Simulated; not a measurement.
# Grüneisen parameters and expansion of B2O (hypothetical, Fm-3m), part 2 of 4

Aim: how the vibrations of B2O (hypothetical) shift with volume, and the expansion that follows. The crystal structure is hypothetical: it was made by swapping elements on a known structure type.

DFT PBEsol, scalar-relativistic, plane waves, PAW.

So far. Step 2 (A first coarse run): The start is under 209 GPa at this level and looks like a metal on this mesh.

## (4) Relaxation

The vibrations must be taken about the equilibrium of this functional, not about the starting cell, so the structure is relaxed.

Input file input.yaml:

```yaml
crystal:
  lattice:
    - [0.0, 2.4126791414, 2.4126791414]
    - [2.4126791414, 0.0, 2.4126791414]
    - [2.4126791414, 2.4126791414, 0.0]
  atoms:
    - { symbol: B, position: [0.25, 0.25, 0.25] }
    - { symbol: B, position: [0.75, 0.75, 0.75] }
    - { symbol: O, position: [0.0, 0.0, 0.0] }
kpoints:
  mp_grid: { grid: [16, 16, 16] }
hamiltonian:
  xc: pbesol
scf:
  occupations: { method: gaussian, width: 0.1 }
output:
  forces: true
  stress: true
  eigenvalues: true
  write_density: true
  write_potential: true
  elf: true
  volumetric_format: npy
relax:
  adjacent_minimum: "off"
  f_tol: 0.005
  max_steps: 80
  cell: { stress_tol: 0.05 }
```

The run is started by

```sh
$ dft run input.yaml --threads 4 --pin off --max-ram 8192MiB --backend cpu --events-out ev --progress --plain --runs-dir out
```

Numbers of over 12 decimals in the logs are rounded to 6 here.

Output:

```text
[...]
Crystal: 3 atoms, lattice volume = 28.089 Å³
Basis set: ecut = 420 eV, 537 PW (Γ), exchange–correlation on 48×48×48 points (8 copies of the dense FFT grid, shifted against one another)
Bands: 10, of which v1, the nominal top of the filled ones, is band 6 counted from 1 (5 counted from 0)
Symmetry: 48 space group operations
[...]
k-points: 145 of 4096
[...]
SCF iter   1: F=—  HF=-856.873096 eV  |F-HF|=—  |Δ(HF+E_count)|=         —  Δρ=2.66e-2  dr2=2.05e-1  ethr=1.77e-3  ⟨swp⟩=4.7  Hψ=8306  notcnv=0
[...]
SCF iter   6: F=-856.840134 eV  HF=-856.840134 eV  |F-HF|=6.16e-11  |Δ(HF+E_count)|=   5.90e-9  Δρ=8.48e-7  dr2=1.35e-10  ethr=4.90e-10  ⟨swp⟩=5.1  Hψ=7555  notcnv=0
[...]
SCF 1 converged in 6 iterations: F = -856.840134 eV  dr2 = 1.35e-10
[...]
relax step   1: F+E_penalty+E_count = -856.84013401 eV  Δ(F+E_penalty+E_count) = +0.000e0 eV  max|allowed force component| = 4.934e-17 eV/Å  Δτ_max = 0.0000 Å  P = +0.133 GPa  Ω = 28.089 Å³  (6 SCF iters, dr2 threshold 1.00e-7 eV, accepted)
Crystal: 3 atoms, lattice volume = 28.111 Å³
[...]
SCF iter   6: F=-856.840081 eV  HF=-856.840081 eV  |F-HF|=1.14e-13  |Δ(HF+E_count)|=  1.14e-13  Δρ=1.03e-8  dr2=2.00e-14  ethr=1.00e-12  ⟨swp⟩=3.0  Hψ=5103  notcnv=0
SCF 2 converged in 6 iterations: F = -856.840081 eV  dr2 = 2.00e-14
relax step   2: F+E_penalty+E_count = -856.84008131 eV  Δ(F+E_penalty+E_count) = +5.269e-5 eV  max|allowed force component| = 2.776e-16 eV/Å  Δτ_max = 0.0000 Å  P = +0.071 GPa  Ω = 28.111 Å³  energy of the carried Pulay correction = -6.677e-5 eV  (6 SCF iters, accepted)
Crystal: 3 atoms, lattice volume = 28.136 Å³
[...]
SCF iter   6: F=-856.840010 eV  HF=-856.840010 eV  |F-HF|=0.00e0  |Δ(HF+E_count)|=    0.00e0  Δρ=1.13e-8  dr2=2.43e-14  ethr=1.00e-12  ⟨swp⟩=3.0  Hψ=5094  notcnv=0
SCF 3 converged in 6 iterations: F = -856.840010 eV  dr2 = 2.43e-14
relax step   3: F+E_penalty+E_count = -856.84000996 eV  Δ(F+E_penalty+E_count) = +7.135e-5 eV  max|allowed force component| = 4.318e-16 eV/Å  Δτ_max = 0.0000 Å  P = -0.000 GPa  Ω = 28.136 Å³  energy of the carried Pulay correction = -1.438e-4 eV  (6 SCF iters, accepted)
[...]
SCF iter   1: F=—  HF=-856.840162 eV  |F-HF|=—  |Δ(HF+E_count)|=         —  Δρ=1.22e-5  dr2=7.11e-9  ethr=1.39e-7  ⟨swp⟩=2.8  Hψ=11774  notcnv=0
eigensolver tolerance schedule: the retry pair's looser diagonalisation over-reported the residual by 2346.78 of it (diagonalisation noise at 0.12 of the residual, at the tolerance the schedule requests for it); recorded, not acted on — ethr = c·dr2/N_el stays at c = 1.0e-1
[...]
SCF iter   2: F=—  HF=-856.840164 eV  |F-HF|=—  |Δ(HF+E_count)|=   1.97e-6  Δρ=5.15e-6  dr2=9.07e-10  ethr=5.93e-11  ⟨swp⟩=2.2  Hψ=2347  notcnv=0
[...]
SCF iter   7: F=-856.840164 eV  HF=-856.840164 eV  |F-HF|=1.14e-13  |Δ(HF+E_count)|=  1.14e-13  Δρ=1.72e-10  dr2=2.36e-18  ethr=1.00e-12  ⟨swp⟩=1.4  Hψ=3565  notcnv=0
SCF 4 converged in 7 iterations: F = -856.840164 eV  dr2 = 2.36e-18
relax step   4: F+E_penalty+E_count = -856.84016409 eV  Δ(F+E_penalty+E_count) = -1.541e-4 eV  max|allowed force component| = 3.947e-16 eV/Å  Δτ_max = 0.0000 Å  P = +0.010 GPa  Ω = 28.136 Å³  stress off target by 9.78e-3 GPa  SCF on the basis re-selected at this cell (its energy is not comparable with the rows above)  (7 SCF iters)
[...]
SCF converged after 7 iterations
Free energy (F): -856.840164 eV
[...]
Internal energy: -856.831254 eV  (E = F + TS)
E sigma→0 (E₀):  -856.835709 eV
Entropy (-TS):   -0.008911 eV (-2.970 meV/atom)
Fermi energy:    7.708541 eV
[...]
--- Stress (GPa, compression-positive) ---
        0.009777      -0.000000      -0.000000
       -0.000000       0.009777      -0.000000
       -0.000000      -0.000000       0.009777
  P = ⅓ Tr σ = 0.0098 GPa (0.098 kbar)
--- Band table (eV; the first three rows and the last of 145) ---
[...]
--- Relaxed structure (3 steps of the walk, 3 accepted, 1 SCFs on fresh bases) ---
[...]
cell:  # Å, volume = 28.1360 Å³
    - [0, 2.414039, 2.414039]
    - [2.414039, 0, 2.414039]
    - [2.414039, 2.414039, 0]
  atoms:
    - { symbol: B, position: [0.25, 0.25, 0.25] }
    - { symbol: B, position: [0.75, 0.75, 0.75] }
    - { symbol: O, position: [0, 0, 0] }
```

Elapsed: 2.5 s, on 4 threads of Arm Neoverse V2, shared host; peak memory 0.35 GiB.

Little changed from the start: no atom moved by 0.005 Å and no cell edge by 0.1 %.

Numbers from this step:

```yaml
pressure: 0.009777 GPa
volume_per_atom: 9.379 Å³
```

Valence density in the ac plane of the cell as run, not the conventional one, at fractional y = 0.000, with atoms of O within 0.2 Å of it. It is the smooth field of the valence electrons, not physical close to the nuclei.

Ten even steps from '_' (0.3 e/Å³) to '@' (7.3 e/Å³), each cell a mean:
```
%%%%==..________________::++
==++--..__________________::
..::....____________________
____________________________
____________________________
____________________________
____________________________
____________________________
____________________________
____________________________
______________________......
--..__________________..--==
##==..________________::++%%
@@##--________________..==%%
```
Columns run along a (3.4 Å), rows up along c (3.4 Å). Atoms in or near the plane, at fractional coordinates: O at (0.00, 0.00).

ELF in the ac plane of the cell as run, not the conventional one, at fractional y = 0.000, with atoms of O within 0.2 Å of it. It is the smooth field of the valence electrons, not physical close to the nuclei.

Values, 14 rows by 14 columns, each cell a mean:
```
0.58 0.63 0.78 0.74 0.42 0.26 0.35 0.49 0.46 0.33 0.28 0.53 0.76 0.75
0.77 0.76 0.80 0.75 0.47 0.28 0.37 0.58 0.62 0.53 0.34 0.34 0.58 0.76
0.73 0.78 0.78 0.69 0.44 0.29 0.39 0.64 0.71 0.69 0.55 0.34 0.34 0.53
0.40 0.52 0.55 0.47 0.32 0.26 0.38 0.64 0.73 0.73 0.70 0.55 0.34 0.28
0.24 0.27 0.30 0.29 0.25 0.25 0.36 0.61 0.72 0.73 0.73 0.69 0.53 0.33
0.33 0.32 0.35 0.35 0.34 0.33 0.37 0.53 0.67 0.72 0.73 0.71 0.62 0.46
0.43 0.48 0.54 0.58 0.57 0.53 0.46 0.46 0.53 0.61 0.64 0.64 0.58 0.49
0.38 0.51 0.65 0.72 0.72 0.71 0.63 0.46 0.37 0.36 0.38 0.39 0.37 0.35
0.27 0.39 0.59 0.72 0.73 0.73 0.71 0.53 0.33 0.25 0.26 0.29 0.28 0.26
0.30 0.28 0.42 0.64 0.73 0.73 0.72 0.57 0.34 0.25 0.32 0.44 0.47 0.42
0.62 0.41 0.30 0.43 0.64 0.72 0.72 0.58 0.35 0.29 0.47 0.69 0.75 0.74
0.79 0.71 0.47 0.30 0.42 0.59 0.65 0.54 0.35 0.30 0.55 0.78 0.80 0.78
0.66 0.77 0.71 0.41 0.28 0.39 0.51 0.48 0.32 0.27 0.52 0.78 0.76 0.63
0.44 0.66 0.79 0.62 0.30 0.27 0.38 0.43 0.33 0.24 0.40 0.73 0.77 0.58
```
Columns run along a (3.4 Å), rows up along c (3.4 Å). Atoms in or near the plane, at fractional coordinates: O at (0.00, 0.00).

Electrostatic potential energy in the ac plane of the cell as run, not the conventional one, at fractional y = 0.000, with atoms of O within 0.2 Å of it. With pseudopotentials it is smooth inside the atoms' cores, unlike the true potential.

Ten even steps from '0' (-40 eV) to '9' (8 eV), each cell a mean:
```
00169999999951
11269999999985
65589998889999
99999998778999
99999999877899
99999999887899
99989999998899
99887899999999
99987789999999
99987779999999
89998888999866
36999989999521
02699999999510
00389999999610
```
Columns run along a (3.4 Å; values clipped at the 3rd and 97th percentile), rows up along c (3.4 Å). Atoms in or near the plane, at fractional coordinates: O at (0.00, 0.00).

## (5) Relaxing to small residual forces and stress

The relaxation is repeated with tighter thresholds on force and stress, since phonons are sensitive to what is left; a change of mesh or smearing in the input moves the cell too.

Input file input.yaml:

```yaml
crystal:
  lattice:
    - [0.0, 2.4140394469, 2.4140394469]
    - [2.4140394469, 0.0, 2.4140394469]
    - [2.4140394469, 2.4140394469, 0.0]
  atoms:
    - { symbol: B, position: [0.25, 0.25, 0.25] }
    - { symbol: B, position: [0.75, 0.75, 0.75] }
    - { symbol: O, position: [0.0, 0.0, 0.0] }
kpoints:
  mp_grid: { grid: [16, 16, 16] }
hamiltonian:
  xc: pbesol
scf:
  occupations: { method: methfessel_paxton, width: 0.15 }
output:
  forces: true
  stress: true
  eigenvalues: true
relax:
  adjacent_minimum: "off"
  f_tol: 0.001
  max_steps: 60
  cell: { stress_tol: 0.01 }
```

Output:

```text
[...]
Crystal: 3 atoms, lattice volume = 28.136 Å³
Basis set: ecut = 420 eV, 537 PW (Γ), exchange–correlation on 48×48×48 points (8 copies of the dense FFT grid, shifted against one another)
Bands: 10, of which v1, the nominal top of the filled ones, is band 6 counted from 1 (5 counted from 0)
Symmetry: 48 space group operations
[...]
k-points: 145 of 4096
[...]
--- Band table (eV; the first three rows and the last of 145) ---
[...]
--- Relaxed structure (3 steps of the walk, 3 accepted, 1 SCFs on fresh bases) ---
[...]
cell:  # Å, volume = 28.1664 Å³
    - [0, 2.414906, 2.414906]
    - [2.414906, 0, 2.414906]
    - [2.414906, 2.414906, 0]
  atoms:
    - { symbol: B, position: [0.25, 0.25, 0.25] }
    - { symbol: B, position: [0.750000, 0.750000, 0.750000] }
    - { symbol: O, position: [0, 0, 0] }
[key lines of the parts left out:]
SCF converged after 4 iterations
Free energy (F): -856.834963 eV
Fermi energy:    7.700668 eV
P = ⅓ Tr σ = 0.0055 GPa (0.055 kbar)
```

The job ended after 2.2 s (4 threads; peak memory 0.34 GiB).

Little changed from the start: no atom moved by 0.005 Å and no cell edge by 0.1 %.

Numbers from this step:

```yaml
pressure: 0.005490 GPa
volume_per_atom: 9.389 Å³
```

The residual pressure is 0.0055 GPa, small enough for phonons.

## (6) Lattice dynamics at this volume, V/V0 1

Phonons at this volume give one point of F(V, T); meshes stay fixed along the series.

Input file input.yaml:

```yaml
crystal:
  lattice:
    - [0.0, 2.4149060877, 2.4149060877]
    - [2.4149060877, 0.0, 2.4149060877]
    - [2.4149060877, 2.4149060877, 0.0]
  atoms:
    - { symbol: B, position: [0.25, 0.25, 0.25] }
    - { symbol: B, position: [0.75, 0.75, 0.75] }
    - { symbol: O, position: [0.0, 0.0, 0.0] }
kpoints:
  mp_grid: { grid: [16, 16, 16] }
hamiltonian:
  xc: pbesol
scf:
  occupations: { method: methfessel_paxton, width: 0.15 }
output:
  eigenvalues: true
phonons:
  method: dfpt
  qmesh: [4, 4, 4]
  temperatures: { t_max: 1000, t_step: 50 }
  qpath:
    path:
      - [[0.0, 0.0, 0.0], [0.5, 0.0, 0.5], [0.625, 0.25, 0.625]]
      - [[0.375, 0.375, 0.75], [0.0, 0.0, 0.0], [0.5, 0.5, 0.5], [0.5, 0.25, 0.75], [0.5, 0.0, 0.5]]
    npoints: 10
```

Output:

```text
Warning: phonons: the dynamical matrix that this run interpolates holds no multipole term above the dipole-dipole one, and a site of this crystal is no centre of inversion, so its interpolated transverse optical and acoustic branches and sound speeds can stay off near Gamma, and the density of states and the thermodynamics with them. What a run solves at a wave vector of phonons.qpoints, Gamma apart, where the deck admits one, is free of this, and under fd what a larger phonons.supercell samples
[...]
Crystal: 3 atoms, lattice volume = 28.166 Å³
Basis set: ecut = 420 eV, 537 PW (Γ), exchange–correlation on 48×48×48 points (8 copies of the dense FFT grid, shifted against one another)
Bands: 10, of which v1, the nominal top of the filled ones, is band 6 counted from 1 (5 counted from 0)
Symmetry: 48 space group operations
k-points: 145 of 4096
[...]
SCF iter   1: F=—  HF=-856.868143 eV  |F-HF|=—  |Δ(HF+E_count)|=         —  Δρ=2.66e-2  dr2=2.05e-1  ethr=1.77e-3  ⟨swp⟩=4.7  Hψ=8283  notcnv=0
[...]
SCF iter   7: F=-856.834963 eV  HF=-856.834963 eV  |F-HF|=2.27e-13  |Δ(HF+E_count)|=  1.30e-11  S|Δr|=    0.00e0  Δρ=5.90e-8  dr2=6.73e-13  ethr=1.00e-12  ⟨swp⟩=5.1  Hψ=5774  notcnv=0
[...]
SCF 1 converged in 7 iterations: F = -856.834963 eV  dr2 = 6.73e-13
[...]
SCF iter   3: F=-856.834963 eV  HF=-856.834963 eV  |F-HF|=2.27e-13  |Δ(HF+E_count)|=  4.55e-13  S|Δr|=    0.00e0  Δρ=1.64e-7  dr2=1.83e-12  ethr=1.00e-12  ⟨swp⟩=1.0  Hψ=3480  notcnv=0
SCF 2 converged in 3 iterations: F = -856.834963 eV  dr2 = 1.83e-12
phonons: the bands overlap, so this run is a metal and interpolates without the dipole-dipole term. If the crystal is really an insulator or semiconductor, its LO-TO splitting is missing
NSCF: frozen V_eff on 145 k-points
[...]
DFPT response loops at q = (0, 0, 0) (fractional): preconditioner auto → Kerker (q_TF=auto, 2.367 Å⁻¹) (partly filled bands, converged f_vac=0.000); β = 1.00, the filter's whole step (`scf.mixing.beta` (0.50) is not read by the response loops under this deck's `scf.mixing.preconditioner`; to damp them name `kerker` or `kerker_dos`, under which they read `scf.mixing.beta`, and type it under 1.00, their step now; both keys bind the ground state too); Broyden in place of MSR1
[...]
SCF converged after 7 iterations
[...]
Free energy (F): -856.834963 eV
[...]
Internal energy: -856.837508 eV  (E = F + TS)
E sigma→0 (E₀):  -856.835599 eV
Entropy (-TS):   0.002544 eV (0.848 meV/atom)
Fermi energy:    7.700669 eV
[...]
--- Band table (eV; the first three rows and the last of 145) ---
[...]
--- Phonons (Γ-DFPT): 2 representative perturbations + reference (Σ response iterations 6) ---
  ASR residual: 2.846e-5 → 0.000e0 eV/Å²; symmetrization residual: 6.292e-7 eV/Å²
  ASR residual per site (eV/Å²): 1.07e-5 1.07e-5 2.85e-5
  Γ frequencies (cm⁻¹): -581.15 -581.15 -581.15 -442.85 -442.85 -442.85 0.00 0.00 0.00
--- Phonons (arbitrary-q DFPT): 8 irreducible q on the 4×4×4 mesh ---
  q = [0.0000, 0.0000, 0.0000] (star 1, of the zone-centre solve; hermiticity 1.10e-7, symmetrization 5.52e-14): -581.15 -581.15 -581.15 -442.85 -442.85 -442.85 -0.00 -0.00 -0.00
  q = [0.0000, 0.0000, 0.2500] (star 8, 2 solved perturbations on 2176 of 4096 k-point pairs; hermiticity 4.71e-8, symmetrization 3.91e-14): -676.13 -612.28 -612.28 -420.64 -409.34 -409.34 -271.55 -271.55 -217.00
[...]
q = [0.0000, 0.2500, 0.2500] (star 6, 4 solved perturbations in 3616 linear systems a pass and spin channel, the states on 1160 of 4096 k-point pairs; hermiticity 4.54e-8, symmetrization 2.20e-14): -712.30 -686.43 -686.43 -447.04 -382.06 -382.06 -337.21 -203.54 -203.54
[...]
sum rule: each row above includes the acoustic sum rule's correction from the zone centre's row sums; it moved no ω² by more than (0.70 cm⁻¹)²
  mesh force constants: q→R imaginary residual 1.04e-18; ASR residual 2.846e-5 → 0.000e0 eV/Å²; symmetrization residual 2.132e-14 eV/Å²
  interpolated dispersion: 62 rows × 9 modes
  density of states and harmonic sums: on the 24×24×24 q-mesh, interpolated from the force constants of a 4×4×4 supercell (no non-analytic term)
  largest difference from the sums on the solved wave vectors: F 0.00e0 eV, S 0.00e0 and C_V 0.00e0 eV/K
  zero-point energy: -0.000000 eV/cell   skipped modes (ω ≤ 0): 3717, of them read as no rigid motion or as one in doubt: 3714 (9.000e0 modes/cell left out, lowest -884.94 cm⁻¹)   left out of the sums: 1.00e0 of the cell's modes: C_V's classical limit lies that fraction below 3 k_B per atom; for a crystal, a wire or a layer, F and S can be off by more, and a phonons.interpolated_qmesh denser along its periods is the remedy for the sampling
```

Wall time 3.1 min (4 threads); peak memory 2.9 GiB; 12 min of CPU time.

This step gave:

```
lowest frequency on the path : -884.9 cm⁻¹
point group                  : m-3m
highest frequency            : 0 cm⁻¹
```

No LO-TO term. Phonon branches along the path, in cm⁻¹:

```tsv
point	branch 1	branch 2	branch 3	branch 4	branch 5	branch 6	branch 7	branch 8	branch 9
Γ	-581	-581	-581	-443	-443	-443	0	0	0
halfway	-712	-686	-686	-447	-382	-382	-337	-204	-204
X	-800	-800	-791	-532	-373	-343	-343	-266	-266
halfway	-802	-793	-787	-544	-420	-376	-367	-290	-228
U	-808	-786	-740	-564	-470	-416	-413	-342	-214
jump to K	-808	-786	-740	-564	-470	-416	-413	-342	-214
halfway	-696	-659	-585	-455	-428	-394	-357	-290	-214
Γ	-581	-581	-581	-443	-443	-443	0	0	0
halfway	-676	-612	-612	-421	-409	-409	-272	-272	-217
L	-885	-696	-696	-549	-490	-490	-347	-347	-314
halfway	-853	-722	-665	-549	-493	-469	-392	-375	-254
W	-835	-835	-692	-580	-490	-469	-382	-382	-184
halfway	-816	-814	-750	-555	-447	-409	-376	-314	-204
X	-800	-800	-791	-532	-373	-343	-343	-266	-266
```

The phonon branches as a text plot (rows in cm⁻¹):

```
    -18 |**                          ****
    -55 |  *                        **  **
    -92 | *                       ** *    *
   -129 |   *                       *    *
   -166 |  * **                  ****     **
   -203 |      *        ***     *           *           *******
   -240 |   *   ****  **   **  * ***       *          **       *
   -277 |           ****     ** *           ***     **         **
   -313 |    **         **     * *           * *****         **
   -350 |      * *******  *     *             ********      * ***
   -387 |   ***** *******  **** ****                *************
   -424 | **    **     * *** *********  *******              **
   -461 |*******  **    ******* *     **      **     *********
   -498 |           *      *   *               *************
   -535 |            ***    ***                 *******       ***
   -571 |**             ****   ***********             *******
   -608 |  **                **   ***    ****
   -645 |    **             *   ****       * **
   -682 |      *           *   **           *  *************
   -719 |      **            ***             *       **     **
   -756 |       **      *** ***                        *      *
   -793 |        ************                 *         *     ***
   -830 |                                      *       *******
   -866 |                                       *******
         Γ           X  U|K            Γ         L        W     X
```

Tetrahedra on 24 24 24, mean over bins of 10 cm⁻¹. The phonon density of states by wavenumber; read off at these points:

```tsv
wavenumber (cm⁻¹)	phonon density of states (1/cm⁻¹/cell)
-885	1.6e-4
-855	0.00422
-825	0.0150
-795	0.0106
-765	0.00907
-735	0.00951
-705	0.0120
-695	0.0162
-675	0.0161
-635	0.00993
-605	0.00804
-575	0.0026
-545	0.0133
-515	0.0057
-485	0.0250
-455	0.0226
-435	0.0292
-425	0.0226
-395	0.0402
-365	0.0205
-335	0.00991
-305	0.00802
-275	0.0112
-245	0.0186
-205	0.00665
-175	0.00194
-145	0.00134
-115	9.2e-4
-85	5.9e-4
-55	3.1e-4
-25	7.0e-5
5	0
```

The modes has structure finer than the step of the table below, so its rows give means over 50 cm⁻¹, whole bins alone (the curve runs from -892 to 10 cm⁻¹). Peaks (cm⁻¹: height): B -546.0: 0.0116, -438.2: 0.0266, -398.5: 0.0337, -251.0: 0.0162; O -829.7: 0.0136, -687.9: 0.0153.

Phonopy on the run's constants, 21x21x21 mesh, Gaussian sigma 6.4 cm⁻¹. Table of modes by wavenumber; means over each step; values in 1/cm⁻¹/cell:

```tsv
wavenumber (cm⁻¹)	B	O
-850	3.6e-4	0.00693
-800	6.6e-4	0.0106
-750	8.7e-4	0.00841
-700	0.00152	0.0120
-650	0.00220	0.00991
-600	0.00231	0.00434
-550	0.00842	3.7e-4
-500	0.0112	4.1e-4
-450	0.0233	0.00102
-400	0.0265	0.00130
-350	0.0141	0.00106
-300	0.00813	7.6e-4
-250	0.0134	0.00103
-200	0.00538	7.6e-4
-150	9.5e-4	4.7e-4
-100	4.7e-4	2.8e-4
-50	1.8e-4	1.3e-4
```

No LO-TO term. The modes at Γ (shares of kinetic energy by element, %) (negative means imaginary):

```tsv
mode	frequency (cm⁻¹)	symmetry	B %	O %
1	-581.2	T1u	43	57
2	-581.2	T1u	43	57
3	-581.2	T1u	43	57
4	-442.9	T2g	100	0
5	-442.9	T2g	100	0
6	-442.9	T2g	100	0
7	0.0	T1u	57	43
8	0.0	T1u	57	43
9	0.0	T1u	57	43
```

Displacements in mode 1 (-581.2 cm⁻¹), the largest set to 1:
```
B1  -0.06 -0.33 -0.74
B2  -0.06 -0.33 -0.74
O3   0.08  0.45  1.00
```

Displacements in mode 4 (-442.9 cm⁻¹), the largest set to 1:
```
B1  -1.00  0.00 -0.32
B2   1.00  0.00  0.32
O3   0.00  0.00  0.00
```

The lowest solved frequency is -885 cm⁻¹, so the cell is unstable here and gives no valid free energy.

(Part 2 of 4 ends here.)

[Logs are printed without paths, hosts, clocks, repeated set-up lines and the standing remarks that a program may print on its own settings, such as how far it seeks lower states.]

[Hosts, paths, dates, database ids (printed as entryN), source tags and the programs' standing remarks are cut or masked in the printed files.]

[A step with changed settings may run another functional than the one named; its input shows which.]

[Of the runs on displaced cells, only some may be shown.]
